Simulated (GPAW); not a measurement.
# C/Cu(111): work function by functional and basis

How far do functional and basis move the work function of C/Cu(111)?

Calculated with GPAW 26.7.0; GPAW, PAW setups; slab in vacuum, relaxation, in the first sound run; inputs show where later runs differ.

## Step 1: Starting point

The cell holds 5 atoms: 4 Cu and 1 C. Cell: a = 2.553 Å, b = 2.553 Å, c = 21.720 Å, α = 90.0°, β = 90.0°, γ = 60.0°. Vacuum lies along c.

## Step 2: Relaxation

Forces are removed first; all later runs use this geometry. The lowest 2 atoms are held at bulk positions and keep their forces.

run.py

```python
import json
import numpy as np
from ase import Atoms
from ase.constraints import FixAtoms
from ase.optimize import BFGS
from gpaw import GPAW, PW

slab = Atoms(
    ['Cu', 'Cu', 'Cu', 'Cu', 'C'],
    positions=[
        [0.00000, 0.00000, 7.00000],
        [1.27633, 0.73689, 9.08423],
        [2.55266, 1.47378, 11.16847],
        [0.00000, 0.00000, 13.25270],
        [1.27633, 0.73689, 14.72049]],
    cell=[[2.55266, 0.0, 0.0], [1.27633, 2.21066, 0.0], [0.0, 0.0, 21.72049]],
    pbc=[True, True, False])

slab.calc = GPAW(mode=PW(500), xc='PBE', kpts={'size': (14, 14, 1), 'gamma': True},
                 occupations={'name': 'fermi-dirac', 'width': 0.1}, nbands='160%',
                 convergence={'density': 1e-05}, maxiter=200,
                 poissonsolver={'dipolelayer': 'xy'},
                 symmetry={'tolerance': 1e-3, 'extra_ids': [1, 1, 0, 0, 0]}, txt='slab.txt')
result = {}
slab.set_constraint(FixAtoms([0, 1]))
path = []
opt = BFGS(slab, maxstep=0.2)
opt.attach(lambda: path.append((slab.get_potential_energy(), slab.positions.tolist(), slab.get_forces().tolist())))
result['relaxed'] = bool(opt.run(fmax=0.03, steps=40))
result['path'] = path
energy = slab.get_potential_energy()
fermi = slab.calc.get_fermi_level()
v = slab.calc.get_electrostatic_potential().mean((0, 1)) - fermi
n = slab.calc.get_pseudo_density().mean((0, 1))
L = slab.cell[2, 2]
z = np.arange(len(v)) * L / len(v)
low, high = slab.positions[:, 2].min(), slab.positions[:, 2].max()
below, above = np.interp([low - 4.8, high + 4.8], z, v)
slopes = [np.interp(x, z, np.gradient(v, z)) for x in (low - 4.8, high + 4.8)]
eps = np.array([[slab.calc.get_eigenvalues(k, s) for k in range(len(slab.calc.get_ibz_k_points()))]
                for s in range(slab.calc.get_number_of_spins())]) - fermi
top, bottom = eps[eps < 0].max(), eps[eps > 0].min()
dipole = slab.get_dipole_moment()[2]
print(f'energy {energy:.4f} eV, Fermi level {fermi:.4f} eV, dipole {dipole:.5f} e A')
print(f'potential 4.8 A off the faces, from the Fermi level: lower {below:.4f} eV, upper {above:.4f} eV')
print(f'slope of the potential there: lower {slopes[0]:.5f}, upper {slopes[1]:.5f} eV/A')
print(f'nearest levels on the mesh: {top:.4f} and {bottom:.4f} eV')
print('magnetic moment', round(slab.get_magnetic_moment(), 3))
result.update(energy=energy, fermi=fermi, dipole=dipole, below=below, above=above, slopes=slopes, edges=[top, bottom],
              z=z.tolist(), v=v.tolist(), n=n.tolist(), positions=slab.positions.tolist(),
              forces=slab.get_forces(apply_constraint=False).tolist(), moments=slab.get_magnetic_moments().tolist())
json.dump(result, open('result.json', 'w'))
```

Started as:

```
$ OMP_NUM_THREADS=1 OPENBLAS_NUM_THREADS=1 python run.py
```

The program printed:

```text
Step          Energy          fmax
BFGS:    0      -18.809454        0.442095
BFGS:    1      -18.812627        0.370060
BFGS:    2      -18.819260        0.070706
BFGS:    3      -18.819398        0.073708
BFGS:    4      -18.822994        0.121257
BFGS:    5      -18.824016        0.064787
BFGS:    6      -18.824163        0.041270
BFGS:    7      -18.824260        0.039986
BFGS:    8      -18.824325        0.036861
BFGS:    9      -18.824381        0.027042
energy -18.7852 eV, Fermi level 0.4182 eV, dipole -0.06671 e A
potential 4.8 A off the faces, from the Fermi level: lower 4.8000 eV, upper 6.9541 eV
slope of the potential there: lower -0.00099, upper 0.00011 eV/A
nearest levels on the mesh: -0.1925 and 0.0551 eV
magnetic moment 0.0
```

The job ended after 10 min (1 thread of Arm Neoverse V2, shared host; peak memory 0.23 GiB).

Relaxation path:

```csv
step,energy less that of the first step (eV),largest force (eV/Å)
1,0.0000,0.4421
2,-0.0031,0.3701
3,-0.0092,0.0707
4,-0.0094,0.0737
5,-0.0127,0.1213
6,-0.0138,0.0648
7,-0.0140,0.0413
8,-0.0141,0.0400
9,-0.0142,0.0369
10,-0.0143,0.0270
```

The atoms that moved most (Å):

```csv
atom,dx,dy,dz,length
Cu4,0.000,0.000,0.104,0.104
C5,0.000,0.000,0.067,0.067
Cu3,0.000,0.000,0.033,0.033
```

The relaxed structure:

```
Cu C
1.0
     2.55266    0.00000    0.00000
     1.27633    2.21066    0.00000
     0.00000    0.00000   21.72049
Cu C
4 1
Cartesian
  0.0000 0.0000 7.0000
  1.2763 0.7369 9.0842
  2.5527 1.4738 11.2013
  0.0000 0.0000 13.3563
  1.2763 0.7369 14.7874
```

This step gave:

| Property | Result |
| --- | --- |
| dipole along the normal | -0.06671 e·Å |
| levels nearest the Fermi level on the mesh | -0.1925, 0.05513 eV from the Fermi level |
| upper work function | 6.954 eV |
| lower work function | 4.800 eV |

Table of electrostatic potential energy of an electron (without an applied field's), less the Fermi level, planar mean by z:

```csv
z (Å),"electrostatic potential energy of an electron (without an applied field's), less the Fermi level, planar mean (eV)"
0.0,5.88
0.5,4.80
1.0,4.80
1.5,4.80
2.0,4.80
2.5,4.80
3.0,4.80
3.5,4.79
4.0,4.78
4.5,4.73
5.0,4.54
5.5,3.88
6.0,1.50
6.5,-7.09
7.0,-18.9
7.5,-7.15
8.0,-0.137
8.5,-5.19
9.0,-18.5
9.5,-9.77
10.0,-0.343
10.5,-2.72
11.0,-16.2
11.5,-13.5
12.0,-1.38
12.5,-0.998
13.0,-12.3
13.5,-18.4
14.0,-5.73
14.5,-9.55
15.0,-10.1
15.5,3.00
16.0,6.17
16.5,6.80
17.0,6.92
17.5,6.95
18.0,6.95
18.5,6.95
19.0,6.95
19.5,6.95
20.0,6.95
20.5,6.95
21.0,6.96
21.5,6.54
```

The pseudo valence density, planar mean oscillates, so the rows of the table below give means over windows of 2.17 Å about each position, cut where the curve ends. Its maxima inside the range that stand out by 2 % of the span (Å: e/Å³): 7.1: 2.37, 9.1: 2.41, 11.2: 2.43, 13.4: 2.41, 14.7: 0.555. Its minima: 8.0: 0.247, 10.1: 0.232, 12.3: 0.225, 14.1: 0.500.

Table of pseudo valence density, planar mean by z; means over each step:

```csv
z (Å),"pseudo valence density, planar mean (e/Å³)"
1.08,0
3.25,3.2e-4
5.42,0.0939
7.59,0.928
9.77,0.924
11.93,0.908
14.11,0.986
16.27,0.0789
18.45,8.3e-5
```

The relaxation lowered the energy of the cell by 0.0143 eV (energies extrapolated to zero smearing; the optimiser's log prints free energies). The largest force left on a free atom is 0.027 eV/Å.

## Step 3: The slab's potential

The work function is the vacuum plateau of the electrostatic potential less the Fermi level; a dipole layer lets the two faces have plateaus of their own.

This step: GPAW, PAW setups; slab in vacuum (GPAW 26.7.0).

run.py: that of step 2 with these lines changed.

```diff
@@ -3,4 +3,2 @@
 from ase import Atoms
-from ase.constraints import FixAtoms
-from ase.optimize import BFGS
 from gpaw import GPAW, PW
@@ -12,5 +10,5 @@
         [1.27633, 0.73689, 9.08423],
-        [2.55266, 1.47378, 11.16847],
-        [0.00000, 0.00000, 13.25270],
-        [1.27633, 0.73689, 14.72049]],
+        [2.55266, 1.47378, 11.20128],
+        [-0.00000, 0.00000, 13.35627],
+        [1.27633, 0.73689, 14.78745]],
     cell=[[2.55266, 0.0, 0.0], [1.27633, 2.21066, 0.0], [0.0, 0.0, 21.72049]],
@@ -22,10 +20,4 @@
                  poissonsolver={'dipolelayer': 'xy'},
-                 symmetry={'tolerance': 1e-3, 'extra_ids': [1, 1, 0, 0, 0]}, txt='slab.txt')
+                 symmetry={'tolerance': 1e-3}, txt='slab.txt')
 result = {}
-slab.set_constraint(FixAtoms([0, 1]))
-path = []
-opt = BFGS(slab, maxstep=0.2)
-opt.attach(lambda: path.append((slab.get_potential_energy(), slab.positions.tolist(), slab.get_forces().tolist())))
-result['relaxed'] = bool(opt.run(fmax=0.03, steps=40))
-result['path'] = path
 energy = slab.get_potential_energy()
```

The program printed:

```text
energy -18.7852 eV, Fermi level 0.4184 eV, dipole -0.06664 e A
potential 4.8 A off the faces, from the Fermi level: lower 4.7998 eV, upper 6.9538 eV
slope of the potential there: lower -0.00100, upper 0.00014 eV/A
nearest levels on the mesh: -0.1926 and 0.0551 eV
magnetic moment 0.0
```

It took 96 s on 1 thread; peak memory 0.22 GiB.

This step gave:

```yaml
dipole_along_the_normal: -0.06664 e·Å
levels_nearest_the_fermi_level_on_the_mesh: -0.1926, 0.05507 eV from the Fermi level
```

Table of electrostatic potential energy of an electron (without an applied field's), less the Fermi level, planar mean by z:

```csv
z (Å),"electrostatic potential energy of an electron (without an applied field's), less the Fermi level, planar mean (eV)"
0.0,5.88
0.5,4.80
1.0,4.80
1.5,4.80
2.0,4.80
2.5,4.80
3.0,4.80
3.5,4.79
4.0,4.78
4.5,4.73
5.0,4.54
5.5,3.88
6.0,1.50
6.5,-7.09
7.0,-18.9
7.5,-7.15
8.0,-0.137
8.5,-5.19
9.0,-18.5
9.5,-9.77
10.0,-0.343
10.5,-2.72
11.0,-16.2
11.5,-13.5
12.0,-1.38
12.5,-0.998
13.0,-12.3
13.5,-18.4
14.0,-5.73
14.5,-9.55
15.0,-10.1
15.5,3.00
16.0,6.17
16.5,6.80
17.0,6.92
17.5,6.95
18.0,6.95
18.5,6.95
19.0,6.95
19.5,6.95
20.0,6.95
20.5,6.95
21.0,6.95
21.5,6.54
```

Table of pseudo valence density, planar mean by z:

```csv
z (Å),"pseudo valence density, planar mean (e/Å³)"
3.5,2.1e-4
4.0,7.3e-4
4.5,0.00258
5.0,0.00938
5.5,0.0338
6.0,0.126
6.5,0.606
7.0,2.31
7.5,0.668
8.0,0.247
8.5,0.472
9.0,2.23
9.5,0.904
10.0,0.255
10.5,0.350
11.0,1.82
11.5,1.36
12.0,0.296
12.5,0.265
13.0,1.10
13.5,2.03
14.0,0.558
14.5,0.552
15.0,0.521
15.5,0.218
16.0,0.0474
16.5,0.00900
17.0,0.00176
17.5,3.6e-4
18.0,7.4e-5
```

Force by atom:

```csv
atom,x (eV/Å),y (eV/Å),z (eV/Å),size
Cu1,0.0000,0.0000,-0.0800,0.0800
Cu2,0.0000,0.0000,0.0925,0.0925
Cu3,0.0000,0.0000,-0.0270,0.0270
Cu4,0.0000,0.0000,0.0170,0.0170
C5,0.0000,0.0000,-0.0051,0.0051
```

The potential is flat to 0.001 eV/Å where it is read, so the vacuum is wide enough.

## Step 4: OptPBE vdW: xc = "optPBE-vdW"

The same geometry under optPBE-vdW, to see how far the functional moves the levels against the vacuum (the van der Waals functionals take revPBE setups).

run.py: that of step 3 with these lines changed.

```diff
@@ -16,3 +16,3 @@
 
-slab.calc = GPAW(mode=PW(500), xc='PBE', kpts={'size': (14, 14, 1), 'gamma': True},
+slab.calc = GPAW(mode=PW(500), xc='optPBE-vdW', kpts={'size': (14, 14, 1), 'gamma': True},
                  occupations={'name': 'fermi-dirac', 'width': 0.1}, nbands='160%',
```

The program printed:

```text
energy -62.9604 eV, Fermi level 0.3316 eV, dipole -0.06876 e A
potential 4.8 A off the faces, from the Fermi level: lower 4.9439 eV, upper 7.1661 eV
slope of the potential there: lower -0.00145, upper 0.00015 eV/A
nearest levels on the mesh: -0.2073 and 0.0505 eV
magnetic moment 0.0
```

Elapsed: 1.7 min, on 1 thread; peak memory 0.35 GiB.

This step gave:

* dipole along the normal: -0.06876 e·Å
* levels nearest the Fermi level on the mesh: -0.2073, 0.05053 eV from the Fermi level
* upper work function: 7.166 eV
* lower work function: 4.944 eV

The electrostatic potential energy of an electron (without an applied field's), less the Fermi level, planar mean oscillates, so the rows of the table below give means over windows of 1 Å about each position, cut where the curve ends. Its maxima inside the range that stand out by 2 % of the span (Å: eV): 8.1: -0.221, 10.1: -0.00589, 12.3: 0.00773, 14.2: -4.57, 20.8: 7.17. Its minima: 7.0: -18.9, 9.1: -19.0, 11.2: -19.0, 13.4: -19.8, 14.8: -15.5.

Electrostatic potential energy of an electron (without an applied field's), less the Fermi level, planar mean against z; means over each step:

```csv
z (Å),"electrostatic potential energy of an electron (without an applied field's), less the Fermi level, planar mean (eV)"
0,5.36
1,4.94
2,4.94
3,4.94
4,4.91
5,4.55
6,0.494
7,-14.1
8,-2.22
9,-14.2
10,-2.39
11,-13.2
12,-3.48
13,-11.7
14,-8.77
15,-7.74
16,5.92
17,7.11
18,7.16
19,7.17
20,7.17
21,7.12
```

The pseudo valence density, planar mean oscillates, so the rows of the table below give means over windows of 2.17 Å about each position, cut where the curve ends. Its maxima inside the range that stand out by 2 % of the span (Å: e/Å³): 7.1: 2.38, 9.1: 2.42, 11.2: 2.43, 13.4: 2.41, 14.7: 0.557. Its minima: 8.0: 0.242, 10.1: 0.227, 12.3: 0.221, 14.1: 0.496.

Table of pseudo valence density, planar mean by z; means over each step:

z (Å), pseudo valence density, planar mean (e/Å³) and a bar:
```
     1.08       0.00 
     3.25       0.00 
     5.42       0.09 ###
     7.59       0.93 ############################
     9.77       0.92 ############################
    11.93       0.91 ############################
    14.11       0.99 ##############################
    16.27       0.08 ##
    18.45       0.00
```

Force by atom:

```csv
atom,x (eV/Å),y (eV/Å),z (eV/Å),size
Cu1,0.000,0.000,-0.338,0.338
Cu2,0.000,0.000,0.116,0.116
Cu3,0.000,0.000,0.005,0.005
Cu4,0.000,0.000,-0.164,0.164
C5,0.000,0.000,0.380,0.380
```

The upper face's work function is 7.166 eV, against 6.954 eV in the first plane-wave PBE run at this geometry.

## Step 5: Self-consistent run: xc = "vdW-DF2"

The same geometry under vdW-DF2, to see how far the functional moves the levels against the vacuum (the van der Waals functionals take revPBE setups).

run.py: that of step 4 with these lines changed.

```diff
@@ -16,3 +16,3 @@
 
-slab.calc = GPAW(mode=PW(500), xc='optPBE-vdW', kpts={'size': (14, 14, 1), 'gamma': True},
+slab.calc = GPAW(mode=PW(500), xc='vdW-DF2', kpts={'size': (14, 14, 1), 'gamma': True},
                  occupations={'name': 'fermi-dirac', 'width': 0.1}, nbands='160%',
```

The program printed:

```text
energy -249.3069 eV, Fermi level 0.2716 eV, dipole -0.06929 e A
potential 4.8 A off the faces, from the Fermi level: lower 5.1102 eV, upper 7.3496 eV
slope of the potential there: lower -0.00166, upper 0.00025 eV/A
nearest levels on the mesh: -0.2166 and 0.0386 eV
magnetic moment 0.0
```

Elapsed: 1.9 min, on 1 thread; peak memory 0.35 GiB.

This step gave:

* dipole along the normal: -0.06929 e·Å
* levels nearest the Fermi level on the mesh: -0.2166, 0.03865 eV from the Fermi level
* upper work function: 7.350 eV
* lower work function: 5.110 eV

The electrostatic potential energy of an electron (without an applied field's), less the Fermi level, planar mean oscillates, so the rows of the table below give means over windows of 1 Å about each position, cut where the curve ends. Its maxima inside the range that stand out by 2 % of the span (Å: eV): 8.1: -0.413, 10.1: -0.200, 12.3: -0.178, 14.2: -4.60, 20.8: 7.35. Its minima: 7.0: -18.9, 9.1: -19.1, 11.2: -19.1, 13.4: -19.9, 14.8: -15.4.

Electrostatic potential energy of an electron (without an applied field's), less the Fermi level, planar mean against z; means over each step:

```csv
z (Å),"electrostatic potential energy of an electron (without an applied field's), less the Fermi level, planar mean (eV)"
0,5.53
1,5.11
2,5.11
3,5.11
4,5.07
5,4.70
6,0.575
7,-14.2
8,-2.38
9,-14.3
10,-2.56
11,-13.3
12,-3.63
13,-11.8
14,-8.82
15,-7.60
16,6.08
17,7.29
18,7.35
19,7.35
20,7.35
21,7.30
```

The upper face's work function is 7.350 eV, against 6.954 eV in the first plane-wave PBE run at this geometry.

## Step 6: Self-consistent run: xc = "RPBE"

The same geometry under RPBE, to see how far the functional moves the levels against the vacuum.

run.py: that of step 5 with these lines changed.

```diff
@@ -16,3 +16,3 @@
 
-slab.calc = GPAW(mode=PW(500), xc='vdW-DF2', kpts={'size': (14, 14, 1), 'gamma': True},
+slab.calc = GPAW(mode=PW(500), xc='RPBE', kpts={'size': (14, 14, 1), 'gamma': True},
                  occupations={'name': 'fermi-dirac', 'width': 0.1}, nbands='160%',
```

The program printed:

```text
energy -16.5289 eV, Fermi level 0.5607 eV, dipole -0.06840 e A
potential 4.8 A off the faces, from the Fermi level: lower 4.6266 eV, upper 6.8372 eV
slope of the potential there: lower -0.00116, upper 0.00013 eV/A
nearest levels on the mesh: -0.1906 and 0.0539 eV
magnetic moment 0.0
```

It took 98 s on 1 thread; peak memory 0.22 GiB.

Numbers from this step:

```
dipole along the normal                    : -0.06840 e·Å
levels nearest the Fermi level on the mesh : -0.1906, 0.05390 eV from the Fermi level
upper work function                        : 6.837 eV
lower work function                        : 4.627 eV
```

The electrostatic potential energy of an electron (without an applied field's), less the Fermi level, planar mean oscillates, so the rows of the table below give means over windows of 1 Å about each position, cut where the curve ends. Its maxima inside the range that stand out by 2 % of the span (Å: eV): 8.1: -0.243, 10.1: -0.0321, 12.3: -0.0293, 14.2: -4.69, 20.8: 6.84. Its minima: 7.0: -19.1, 9.1: -19.2, 11.2: -19.2, 13.4: -20.0, 14.8: -15.7.

Table of electrostatic potential energy of an electron (without an applied field's), less the Fermi level, planar mean by z; means over each step:

z (Å), electrostatic potential energy of an electron (without an applied field's), less the Fermi level, planar mean (eV) and a bar from the least value:
```
        0        5.0 ###########################
        1        4.6 ###########################
        2        4.6 ###########################
        3        4.6 ###########################
        4        4.6 ###########################
        5        4.3 ##########################
        6        0.3 #####################
        7      -14.3 
        8       -2.3 #################
        9      -14.3 
       10       -2.4 #################
       11      -13.4 #
       12       -3.6 ###############
       13      -11.8 ####
       14       -8.9 ########
       15       -7.9 #########
       16        5.7 ############################
       17        6.8 ##############################
       18        6.8 ##############################
       19        6.8 ##############################
       20        6.8 ##############################
       21        6.8 ##############################
```

The upper face's work function is 6.837 eV, against 6.954 eV in the first plane-wave PBE run at this geometry.

## Step 7: Self-consistent run: xc = "LDA"

The same geometry under LDA, to see how far the functional moves the levels against the vacuum.

run.py: that of step 6 with these lines changed.

```diff
@@ -16,3 +16,3 @@
 
-slab.calc = GPAW(mode=PW(500), xc='RPBE', kpts={'size': (14, 14, 1), 'gamma': True},
+slab.calc = GPAW(mode=PW(500), xc='LDA', kpts={'size': (14, 14, 1), 'gamma': True},
                  occupations={'name': 'fermi-dirac', 'width': 0.1}, nbands='160%',
```

The program printed:

```text
energy -23.2030 eV, Fermi level 0.0673 eV, dipole -0.06357 e A
potential 4.8 A off the faces, from the Fermi level: lower 5.1598 eV, upper 7.2154 eV
slope of the potential there: lower -0.00080, upper 0.00014 eV/A
nearest levels on the mesh: -0.1966 and 0.0574 eV
magnetic moment 0.0
```

Elapsed: 1.7 min, on 1 thread; peak memory 0.22 GiB.

This step gave:

| Property | Result |
| --- | --- |
| dipole along the normal | -0.06357 e·Å |
| levels nearest the Fermi level on the mesh | -0.1966, 0.05736 eV from the Fermi level |
| upper work function | 7.215 eV |
| lower work function | 5.160 eV |

The upper face's work function is 7.215 eV, against 6.954 eV in the first plane-wave PBE run at this geometry.

## Step 8: Self-consistent run: xc = "revPBE"

The same geometry under revPBE, to see how far the functional moves the levels against the vacuum.

run.py: that of step 7 with these lines changed.

```diff
@@ -16,3 +16,3 @@
 
-slab.calc = GPAW(mode=PW(500), xc='LDA', kpts={'size': (14, 14, 1), 'gamma': True},
+slab.calc = GPAW(mode=PW(500), xc='revPBE', kpts={'size': (14, 14, 1), 'gamma': True},
                  occupations={'name': 'fermi-dirac', 'width': 0.1}, nbands='160%',
```

The program printed:

```text
energy -16.9400 eV, Fermi level 0.5349 eV, dipole -0.06783 e A
potential 4.8 A off the faces, from the Fermi level: lower 4.6501 eV, upper 6.8424 eV
slope of the potential there: lower -0.00113, upper 0.00013 eV/A
nearest levels on the mesh: -0.1908 and 0.0545 eV
magnetic moment 0.0
```

Run time: 1.7 min. Hardware: 1 thread; peak memory 0.22 GiB.

This step gave:

| Item | Value |
| --- | --- |
| dipole along the normal | -0.06783 e·Å |
| levels nearest the Fermi level on the mesh | -0.1908, 0.05447 eV from the Fermi level |
| upper work function | 6.842 eV |
| lower work function | 4.650 eV |

The electrostatic potential energy of an electron (without an applied field's), less the Fermi level, planar mean by z:

```csv
z (Å),"electrostatic potential energy of an electron (without an applied field's), less the Fermi level, planar mean (eV)"
0.0,5.75
0.5,4.65
1.0,4.65
1.5,4.65
2.0,4.65
2.5,4.65
3.0,4.65
3.5,4.64
4.0,4.63
4.5,4.58
5.0,4.39
5.5,3.74
6.0,1.37
6.5,-7.20
7.0,-19.0
7.5,-7.27
8.0,-0.261
8.5,-5.31
9.0,-18.6
9.5,-9.88
10.0,-0.464
10.5,-2.84
11.0,-16.3
11.5,-13.6
12.0,-1.49
12.5,-1.11
13.0,-12.4
13.5,-18.5
14.0,-5.82
14.5,-9.64
15.0,-10.2
15.5,2.93
16.0,6.08
16.5,6.69
17.0,6.81
17.5,6.84
18.0,6.84
18.5,6.84
19.0,6.84
19.5,6.84
20.0,6.84
20.5,6.84
21.0,6.84
21.5,6.42
```

The upper face's work function is 6.842 eV, against 6.954 eV in the first plane-wave PBE run at this geometry.

[end of part 1 of 2]

[Logs are printed without paths, hosts, clocks, repeated set-up lines and the standing remarks that a program may print on its own settings, such as how far it seeks lower states.]

[Hosts, paths, dates, database ids (printed as entryN), source tags and the programs' standing remarks are cut or masked in the printed files.]
